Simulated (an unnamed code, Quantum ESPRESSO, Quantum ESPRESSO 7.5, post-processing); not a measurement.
# Gate doping of W2CO2 MXene, 1 layer

How rigid are the bands of W2CO2 MXene, 1 layer under field-effect doping?

Method: plane-wave DFT, PBE, GBRV ultrasoft pseudopotentials (geometry by the unnamed code with PAW datasets; geometry under PBE), in Quantum ESPRESSO 7.5.

Most raw output is cut from this account.

### Step 1. Starting point

The cell holds 5 atoms: 2 O, 2 W and 1 C. Its edges and angles: a = 3.125 Å, b = 3.125 Å, c = 26.684 Å, α = 90.0°, β = 90.0°, γ = 120.0°. It derives from W2CO2. Vacuum lies along c.

### Step 2. Relaxation with the unnamed code

A relaxation in the unnamed code fixes the structure of this slab for the runs on it.

Input file input.yaml:

```yaml
crystal:
  lattice:
    - [3.125408, 0.0, 0.0]
    - [-1.562704, 2.7066827252, 0.0]
    - [0.0, 0.0, 26.6843915819]
  atoms:
    - { symbol: O, position: [0.3333333333, 0.6666666667, 0.4122259998] }
    - { symbol: W, position: [0.6666666667, 0.3333333333, 0.4537856156] }
    - { symbol: C, position: [0.0, 0.0, 0.5] }
    - { symbol: W, position: [0.3333333333, 0.6666666667, 0.5462143844] }
    - { symbol: O, position: [0.6666666667, 0.3333333333, 0.5877740002] }
kpoints:
  mp_grid: { grid: [12, 12, 1] }
hamiltonian:
  xc: pbe
scf:
  occupations: { method: fermi_dirac, width: 0.05 }
  convergence: { dr2_threshold: 1.0e-08 }
efield:
  axis: 3
  dipole_correction: true
  ramp_position: 0.97
  ramp_width: 0.04
relax:
  f_tol: 0.01
  cell: { fix: [c, alpha, beta] }
output:
  write_potential: true
  write_density: true
  volumetric_format: npy
```

On the command line:

```sh
dft run input.yaml --threads 4 --pin off --max-ram 8192MiB --backend cpu --events-out ev --progress --plain --runs-dir out
```

The job ended after 16 s (4 threads of Arm Neoverse V2, shared host; peak memory 0.55 GiB; 60 s of CPU time).

Relaxation path:

| step | energy less that of the first step (eV) | largest force component (eV/Å) | pressure (GPa) | volume (Å³) |
| --- | --- | --- | --- | --- |
| 1 | 0.0000 | 2.4478 | -3.73 | 225.74 |
| 2 | -0.2833 | 2.0647 | 2.78 | 224.64 |
| 3 | -0.4036 | 1.0573 | -0.58 | 220.94 |
| 4 | -0.4529 | 0.2136 | -0.11 | 223.60 |
| 5 | -0.4527 | 0.1671 | -0.13 | 223.86 |
| 6 | -0.4539 | 0.0052 | 0.01 | 223.87 |
| 7* | -0.4523 | 0.0051 | 0.00 | 223.87 |

Relaxation steps marked * repeat the geometry before them on a plane-wave basis chosen anew for their cell, so energy and pressure can jump there.

Forces are held to the 6 operations that the run works with; a distortion that breaks them can't arise in this run.

| cell as run | before | after | change |
| --- | --- | --- | --- |
| a (Å) | 3.125 | 3.112 | -0.4 % |
| b (Å) | 3.125 | 3.112 | -0.4 % |

The atoms that moved most (Å, along periodic axes as changes of fractional coordinates times the final cell, across vacuum about the mean position):

| atom | dx | dy | dz | length |
| --- | --- | --- | --- | --- |
| W2 | 0.000 | 0.000 | 0.129 | 0.129 |
| W4 | 0.000 | 0.000 | -0.129 | 0.129 |
| O5 | 0.000 | 0.000 | -0.103 | 0.103 |
| O1 | 0.000 | 0.000 | 0.103 | 0.103 |

Final coordinates:

```xyz
5
Lattice="3.1124 0.0000 0.0000 -1.5562 2.6954 0.0000 0.0000 0.0000 26.6844" Properties=species:S:1:pos:R:3
O     0.0000    1.7970   11.1034
W     1.5562    0.8985   12.2379
C     0.0000    0.0000   13.3422
W     0.0000    1.7970   14.4465
O     1.5562    0.8985   15.5810
```

This step gave:

```
free energy                     : -22154.7967 eV
energy at zero smearing         : -22154.7913 eV
smearing term TS                : 0.01085 eV
Fermi energy                    : -0.2524 eV
symmetry operations             : 6
work function of the upper face : 5.830 eV
work function of the lower face : 5.830 eV
dipole along the normal         : -2.40e-6 e·Å
```

### Step 3. Self-consistent run: neutral sheet, no gate

The neutral sheet is the reference for densities and bands.

Level of this step: plane-wave DFT, PBE, GBRV ultrasoft pseudopotentials (Quantum ESPRESSO 7.5).

Input file g0.in:

```
&control
  prefix = 'g0'
  outdir = './out'
  pseudo_dir = './pseudo'
  calculation = 'scf'
  tprnfor = .true.
  tefield = .true.
  dipfield = .true.
/
&system
  ibrav = 0
  nat = 5
  ntyp = 3
  ecutwfc = 40
  ecutrho = 200
  occupations = 'smearing'
  smearing = 'fd'
  degauss = 0.004
  edir = 3
  emaxpos = 0.205356
  eopreg = 0.01
  eamp = 0.0
  nbnd = 28
/
&electrons
  conv_thr = 1e-07
  mixing_beta = 0.4
  electron_maxstep = 120
  mixing_mode = 'local-TF'
/
ATOMIC_SPECIES
  O   15.9990  o_pbe_v1.2.uspp.F.UPF
  W   183.8400  w_pbe_v1.2.uspp.F.UPF
  C   12.0110  c_pbe_v1.2.uspp.F.UPF
CELL_PARAMETERS angstrom
  3.11243113702313 0.00000000000000 -0.00000000000000
  -1.55621556851156 2.69544443219171 -0.00000000000000
  -0.00000000000000 -0.00000000000000 26.68439158190000
ATOMIC_POSITIONS crystal
  O   0.333333333333 0.666666666667 0.416100378644
  W   0.666666666667 0.333333333333 0.458617459418
  C   -0.000000000000 -0.000000000000 0.499999998077
  W   0.333333333333 0.666666666667 0.541382544234
  O   0.666666666667 0.333333333333 0.583899619627
K_POINTS automatic
  12 12 1 0 0 0
```

On the command line:

```sh
OMP_NUM_THREADS=1 mpirun -n 4 pw.x -nk 4 -in g0.in > g0.out
```

This step gave:

* free energy: -5365.8418 eV
* energy at zero smearing: -5365.8354 eV
* Fermi energy: -0.2455 eV
* dipole along the normal: -8.33e-5 e·Å
* valence top, on the run's zero: 0.2533 eV
* conduction bottom, on the run's zero: -1.058 eV

By band count these two levels touch or overlap: there is no gap, and they are no band edges.

The run needed 19 iterations to bring the estimated error under 1e-07 Ry.

### Step 4. Valence density

plot_num = 0 writes the valence density.

Input file g0.rho.in:

```
&inputpp
  prefix = 'g0'
  outdir = './out'
  filplot = 'g0.rho.dat'
  plot_num = 0
/
```

On the command line:

```sh
OMP_NUM_THREADS=1 mpirun -n 4 pp.x -in g0.rho.in > g0.rho.out
```

Numbers from this step:

| Item | Value |
| --- | --- |
| electrons by integration | 44.00 e |

The valence density, planar mean oscillates, so the rows of the table below give means over windows of 1.33 Å about each position, cut where the curve ends. Its maxima inside the range that stand out by 2 % of the span (Å: e/Å³): 11.1: 0.896, 12.0: 1.23, 12.5: 1.26, 14.2: 1.26, 14.7: 1.23, 15.6: 0.896. Its minima: 11.5: 0.804, 12.2: 1.19, 13.3: 0.684, 14.5: 1.19, 15.2: 0.804.

Mean over planes. Table of valence density, planar mean by z; means over each step:

| z (Å) | valence density, planar mean (e/Å³) |
| --- | --- |
| 7.32 | 6.3e-6 |
| 8.64 | 5.6e-4 |
| 9.98 | 0.0786 |
| 11.30 | 0.845 |
| 12.64 | 1.03 |
| 13.96 | 0.992 |
| 15.30 | 0.894 |
| 16.62 | 0.107 |
| 17.95 | 7.5e-4 |
| 19.29 | 8.3e-6 |

Valence density in the ca plane at fractional y = 0.333, with atoms of W and O within 0.2 Å of it. It is the smooth field of the valence electrons, not physical close to the nuclei.

Values in e/Å³, 5 rows by 16 columns, each cell a mean:
```
0.0 0.0 0.0 0.0 0.0 0.0 0.3 3.0 1.0 0.3 1.2 0.9 0.0 0.0 0.0 0.0
0.0 0.0 0.0 0.0 0.0 0.0 0.6 2.6 2.3 0.2 3.4 3.1 0.0 0.0 0.0 0.0
0.0 0.0 0.0 0.0 0.0 0.0 0.3 3.0 1.0 0.3 1.2 0.9 0.0 0.0 0.0 0.0
0.0 0.0 0.0 0.0 0.0 0.1 0.3 0.4 0.5 0.7 0.4 0.1 0.0 0.0 0.0 0.0
0.0 0.0 0.0 0.0 0.0 0.1 0.3 0.4 0.5 0.7 0.4 0.1 0.0 0.0 0.0 0.0
```
Columns run along c (16.0 Å, from fractional 0.18 to 0.78 of the cell), rows up along a (3.1 Å). Atoms in or near the plane, at fractional coordinates: W at (0.46, 0.67), O at (0.58, 0.67).

### Step 5. Electrostatic potential

The neutral sheet's potential is written as the reference.

Input file g0.pot.in:

```
&inputpp
  prefix = 'g0'
  outdir = './out'
  filplot = 'g0.pot.dat'
  plot_num = 11
/
```

On the command line:

```sh
OMP_NUM_THREADS=1 mpirun -n 4 pp.x -in g0.pot.in > g0.pot.out
```

### Step 6. Band structure: neutral sheet, no gate

A bands run reads the converged density and follows the path given under K_POINTS.

g0.bands.in is the input of step 3 with these lines changed:

```diff
@@ -1,7 +1,6 @@
 &control
-  prefix = 'g0'
+  prefix = 'g0.bands'
   outdir = './out'
   pseudo_dir = './pseudo'
-  calculation = 'scf'
-  tprnfor = .true.
+  calculation = 'bands'
   tefield = .true.
@@ -44,3 +43,7 @@
   O   0.666666666667 0.333333333333 0.583899619627
-K_POINTS automatic
-  12 12 1 0 0 0
+K_POINTS crystal_b
+4
+  0.0000000000 0.0000000000 0.0000000000 14
+  0.5000000000 0.0000000000 0.0000000000 14
+  0.3333333333 0.3333333333 0.0000000000 14
+  0.0000000000 0.0000000000 0.0000000000 1
```

On the command line:

```sh
cp -r out/g0.save out/g0.bands.save
cp out/g0.xml out/g0.bands.xml
OMP_NUM_THREADS=1 mpirun -n 4 pw.x -nk 4 -in g0.bands.in > g0.bands.out
```

Numbers from this step:

```
valence top, on the run's zero       : 0.2509 eV
conduction bottom, on the run's zero : -1.061 eV
```

Band numbers count within the set of bands kept for display. Electronic bands along the path, in eV, zero at the Fermi level; # counts the bands kept:

| point | #8 | #9 | #10 | #11 | #12 | #13 | #14 | #15 |
| --- | --- | --- | --- | --- | --- | --- | --- | --- |
| Γ | -2.86 | -2.86 | -2.61 | -2.61 | -0.82 | 0.67 | 0.67 | 1.41 |
| halfway | -4.27 | -3.36 | -2.46 | -0.78 | 0.23 | 1.02 | 1.68 | 1.98 |
| M | -3.83 | -3.35 | -2.75 | 0.50 | 0.58 | 1.61 | 1.65 | 1.70 |
| halfway | -4.72 | -3.70 | -1.89 | 0.07 | 0.17 | 1.70 | 1.79 | 2.09 |
| K | -4.58 | -4.58 | -0.73 | -0.64 | -0.64 | 1.81 | 1.81 | 2.51 |
| halfway | -4.21 | -3.54 | -1.90 | -1.21 | 0.77 | 1.25 | 1.69 | 1.97 |
| Γ | -2.86 | -2.86 | -2.61 | -2.61 | -0.82 | 0.67 | 0.67 | 1.41 |

By band count these two levels touch or overlap: there is no gap, and they are no band edges.

### Step 7. Ground state: charge -0.0169 e against a gate

gate = .true. adds a charged plate at zgate that balances tot_charge; a barrier (block_1 to block_2, block_height) keeps the electrons off it, and dipfield leaves the far side free of field. Negative tot_charge adds electrons. The total energies that the log prints beside a gate are not used here.

g1.in is the input of step 3 with these lines changed:

```diff
@@ -1,3 +1,3 @@
 &control
-  prefix = 'g0'
+  prefix = 'g1'
   outdir = './out'
@@ -8,2 +8,3 @@
   dipfield = .true.
+  gate = .true.
 /
@@ -22,2 +23,8 @@
   eamp = 0.0
+  zgate = 0.217356
+  block = .true.
+  block_1 = 0.142405
+  block_2 = 0.292306
+  block_height = 2.0
+  tot_charge = -0.0169
   nbnd = 28
@@ -29,2 +36,3 @@
   mixing_mode = 'local-TF'
+  startingpot = 'file'
 /
```

On the command line:

```sh
cp -r out/g0.save out/g1.save
OMP_NUM_THREADS=1 mpirun -n 4 pw.x -nk 4 -in g1.in > g1.out
```

Read from the output:

| Item | Value |
| --- | --- |
| Fermi energy | -0.0585 eV |

The run needed 14 iterations to bring the estimated error under 1e-07 Ry.

### Step 8. Density by pp.x

Input file g1.rho.in:

```
&inputpp
  prefix = 'g1'
  outdir = './out'
  filplot = 'g1.rho.dat'
  plot_num = 0
/
```

On the command line:

```sh
OMP_NUM_THREADS=1 mpirun -n 4 pp.x -in g1.rho.in > g1.rho.out
```

Numbers from this step:

| Property | Result |
| --- | --- |
| electrons by integration | 44.02 e |

The density integrates to 44.017 electrons, as the 44.02 of the input ask.

### Step 9. Electrostatic potential

The potential should show the barrier, the kink at the plate, the step of the dipole correction and a flat far side.

Input file g1.pot.in:

```
&inputpp
  prefix = 'g1'
  outdir = './out'
  filplot = 'g1.pot.dat'
  plot_num = 11
/
```

On the command line:

```sh
OMP_NUM_THREADS=1 mpirun -n 4 pp.x -in g1.pot.in > g1.pot.out
```

Electrostatic potential energy of an electron, with the sawtooth; zero at the Fermi level. Table of potential energy, planar mean by z:

| z (Å) | potential energy, planar mean (eV) |
| --- | --- |
| 0 | 5.82 |
| 1 | 5.82 |
| 2 | 5.82 |
| 3 | 5.82 |
| 4 | 26.2 |
| 5 | 33.0 |
| 6 | 31.3 |
| 7 | 31.7 |
| 8 | 4.87 |
| 9 | 5.22 |
| 10 | 5.13 |
| 11 | -7.55 |
| 12 | -13.7 |
| 13 | -12.3 |
| 14 | -12.9 |
| 15 | -10.9 |
| 16 | -0.163 |
| 17 | 5.68 |
| 18 | 5.81 |
| 19 | 5.82 |
| 20 | 5.82 |
| 21 | 5.82 |
| 22 | 5.82 |
| 23 | 5.82 |
| 24 | 5.82 |
| 25 | 5.82 |
| 26 | 5.82 |

### Step 10. Induced charge

The planar mean oscillates, so the rows of the table below give means over windows of 0.5 Å about each position, cut where the curve ends. Its maxima inside the range that stand out by 2 % of the span (Å: e/Å³): 10.45: 0.00135, 11.23: 8.0e-4, 12.23: 4.0e-4, 13.01: 1.3e-4, 14.45: 1.2e-4. Its minima: 11.01: 6.2e-4, 11.90: -4.0e-5, 12.68: 2.0e-5, 13.90: -8.3e-5, 14.90: -3.9e-5.

Planar mean against z; means over each step:

z (Å), planar mean (e/Å³) and a bar from the least value:
```
      6.0    0.00000 #
      6.5    0.00000 #
      7.0    0.00000 #
      7.5    0.00000 #
      8.0    0.00000 #
      8.5    0.00002 ##
      9.0    0.00010 ####
      9.5    0.00031 #########
     10.0    0.00082 ####################
     10.5    0.00124 ##############################
     11.0    0.00074 ##################
     11.5    0.00045 ############
     12.0    0.00014 ####
     12.5    0.00016 #####
     13.0    0.00011 ####
     13.5    0.00001 ##
     14.0   -0.00006 
     14.5    0.00007 ###
     15.0   -0.00003 #
     15.5   -0.00002 #
     16.0   -0.00002 #
     16.5    0.00000 #
     17.0    0.00000 #
     17.5    0.00000 #
     18.0    0.00000 #
```

Table of running integral, electrons below z by z:

| z (Å) | running integral, electrons below z (e/Å²) |
| --- | --- |
| 6.5 | -1.2e-7 |
| 7.0 | -4.6e-7 |
| 7.5 | -1.7e-6 |
| 8.0 | -3.0e-6 |
| 8.5 | 2.2e-6 |
| 9.0 | 3.0e-5 |
| 9.5 | 1.3e-4 |
| 10.0 | 4.2e-4 |
| 10.5 | 0.00102 |
| 11.0 | 0.00147 |
| 11.5 | 0.00181 |
| 12.0 | 0.00184 |
| 12.5 | 0.00198 |
| 13.0 | 0.00202 |
| 13.5 | 0.00206 |
| 14.0 | 0.00202 |
| 14.5 | 0.00204 |
| 15.0 | 0.00204 |
| 15.5 | 0.00203 |
| 16.0 | 0.00202 |
| 16.5 | 0.00202 |
| 17.0 | 0.00201 |
| 17.5 | 0.00201 |
| 18.0 | 0.00201 |
| 18.5 | 0.00201 |
| 19.0 | 0.00201 |
| 19.5 | 0.00201 |
| 20.0 | 0.00201 |
| 20.5 | 0.00201 |
| 21.0 | 0.00201 |
| 21.5 | 0.00201 |
| 22.0 | 0.00201 |
| 22.5 | 0.00201 |
| 23.0 | 0.00201 |
| 23.5 | 0.00201 |
| 24.0 | 0.00201 |
| 24.5 | 0.00201 |
| 25.0 | 0.00201 |
| 25.5 | 0.00201 |
| 26.0 | 0.00201 |
| 26.5 | 0.00201 |

### Step 11. Self-consistent run: charge -0.0508 e against a gate

g2.in is the input of step 7 with these lines changed:

```diff
@@ -1,3 +1,3 @@
 &control
-  prefix = 'g1'
+  prefix = 'g2'
   outdir = './out'
@@ -28,3 +28,3 @@
   block_height = 2.0
-  tot_charge = -0.0169
+  tot_charge = -0.0508
   nbnd = 28
```

On the command line:

```sh
cp -r out/g1.save out/g2.save
OMP_NUM_THREADS=1 mpirun -n 4 pw.x -nk 4 -in g2.in > g2.out
```

Read from the output:

* Fermi energy: 0.3039 eV

### Step 12. Valence density

Input file g2.rho.in:

```
&inputpp
  prefix = 'g2'
  outdir = './out'
  filplot = 'g2.rho.dat'
  plot_num = 0
/
```

On the command line:

```sh
OMP_NUM_THREADS=1 mpirun -n 4 pp.x -in g2.rho.in > g2.rho.out
```

Numbers from this step:

| Item | Value |
| --- | --- |
| electrons by integration | 44.05 e |

### Step 13. Electrostatic potential

plot_num = 11 writes the bare and Hartree potential. It leaves out exchange and correlation, which fade slowly, so it flattens close to the surface.

Input file g2.pot.in:

```
&inputpp
  prefix = 'g2'
  outdir = './out'
  filplot = 'g2.pot.dat'
  plot_num = 11
/
```

On the command line:

```sh
OMP_NUM_THREADS=1 mpirun -n 4 pp.x -in g2.pot.in > g2.pot.out
```

### Step 14. Band structure: charge -0.0508 e against a gate

g2.bands.in is the input of step 6 with these lines changed:

```diff
@@ -1,3 +1,3 @@
 &control
-  prefix = 'g0.bands'
+  prefix = 'g2.bands'
   outdir = './out'
@@ -7,2 +7,3 @@
   dipfield = .true.
+  gate = .true.
 /
@@ -21,2 +22,8 @@
   eamp = 0.0
+  zgate = 0.217356
+  block = .true.
+  block_1 = 0.142405
+  block_2 = 0.292306
+  block_height = 2.0
+  tot_charge = -0.0508
   nbnd = 28
```

On the command line:

```sh
cp -r out/g2.save out/g2.bands.save
cp out/g2.xml out/g2.bands.xml
OMP_NUM_THREADS=1 mpirun -n 4 pw.x -nk 4 -in g2.bands.in > g2.bands.out
```

Numbers from this step:

| Item | Value |
| --- | --- |
| valence top, on the run's zero | 0.7757 eV |
| conduction bottom, on the run's zero | -0.5658 eV |

Band numbers count within the set of bands kept for display. The electronic bands at the labelled points (eV, zero at the Fermi level; # counts the bands kept):

| point | #8 | #9 | #10 | #11 | #12 | #13 | #14 | #15 |
| --- | --- | --- | --- | --- | --- | --- | --- | --- |
| Γ | -2.94 | -2.94 | -2.64 | -2.64 | -0.87 | 0.63 | 0.63 | 1.34 |
| halfway | -4.33 | -3.44 | -2.53 | -0.82 | 0.18 | 0.97 | 1.64 | 1.93 |
| M | -3.90 | -3.46 | -2.83 | 0.47 | 0.54 | 1.58 | 1.61 | 1.67 |
| halfway | -4.82 | -3.80 | -1.96 | 0.03 | 0.13 | 1.66 | 1.75 | 2.05 |
| K | -4.68 | -4.66 | -0.78 | -0.69 | -0.68 | 1.75 | 1.78 | 2.47 |
| halfway | -4.32 | -3.62 | -1.95 | -1.28 | 0.73 | 1.20 | 1.65 | 1.92 |
| Γ | -2.94 | -2.94 | -2.64 | -2.64 | -0.87 | 0.63 | 0.63 | 1.34 |

By band count these two levels touch or overlap: there is no gap, and they are no band edges.

### Step 15. Induced charge

The planar mean oscillates, so the rows of the table below give means over windows of 1 Å about each position, cut where the curve ends. Its maxima inside the range that stand out by 2 % of the span (Å: e/Å³): 10.5: 0.00395, 11.2: 0.00237, 12.2: 0.00119, 13.0: 3.5e-4, 14.5: 3.6e-4. Its minima: 11.0: 0.00178, 11.8: -1.4e-4, 12.7: 6.0e-5, 13.8: -2.5e-4.

The planar mean by z; means over each step:

z (Å), planar mean (e/Å³) and a bar from the least value:
```
        6    0.00000 #
        7    0.00000 #
        8    0.00003 #
        9    0.00040 #####
       10    0.00251 ##############################
       11    0.00241 #############################
       12    0.00055 #######
       13    0.00023 ###
       14   -0.00005 
       15    0.00002 #
       16   -0.00003 
       17    0.00000 #
       18    0.00000 #
```

The running integral, electrons below z by z:

| z (Å) | running integral, electrons below z (e/Å²) |
| --- | --- |
| 7 | -4.3e-7 |
| 8 | 2.2e-6 |
| 9 | 1.4e-4 |
| 10 | 0.00138 |
| 11 | 0.00443 |
| 12 | 0.00551 |
| 13 | 0.00603 |
| 14 | 0.00602 |
| 15 | 0.00611 |
| 16 | 0.00606 |
| 17 | 0.00606 |
| 18 | 0.00606 |
| 19 | 0.00606 |
| 20 | 0.00606 |
| 21 | 0.00606 |
| 22 | 0.00606 |
| 23 | 0.00606 |
| 24 | 0.00606 |
| 25 | 0.00606 |
| 26 | 0.00606 |

### Step 16. SCF with pw.x: charge -0.1015 e against a gate

g3.in is the input of step 11 with these lines changed:

```diff
@@ -1,3 +1,3 @@
 &control
-  prefix = 'g2'
+  prefix = 'g3'
   outdir = './out'
@@ -28,3 +28,3 @@
   block_height = 2.0
-  tot_charge = -0.0508
+  tot_charge = -0.1015
   nbnd = 28
```

On the command line:

```sh
cp -r out/g2.save out/g3.save
OMP_NUM_THREADS=1 mpirun -n 4 pw.x -nk 4 -in g3.in > g3.out
```

This step gave:

```
Fermi energy : 0.8258 eV
```

### Step 17. Density by pp.x

Input file g3.rho.in:

```
&inputpp
  prefix = 'g3'
  outdir = './out'
  filplot = 'g3.rho.dat'
  plot_num = 0
/
```

On the command line:

```sh
OMP_NUM_THREADS=1 mpirun -n 4 pp.x -in g3.rho.in > g3.rho.out
```

Numbers from this step:

| Quantity | Value |
| --- | --- |
| electrons by integration | 44.10 e |

(Continued in part 2 of 2.)

[Logs are printed without paths, hosts, clocks, repeated set-up lines and the standing remarks that a program may print on its own settings, such as how far it seeks lower states.]

[Hosts, paths, dates, database ids (printed as entryN), source tags and the programs' standing remarks are cut or masked in the printed files.]

[Maps of the electrostatic potential energy from the unnamed code leave out the sawtooth potential of an applied field or a dipole correction, so their vacuum need not be flat; planar profiles and work functions include it.]
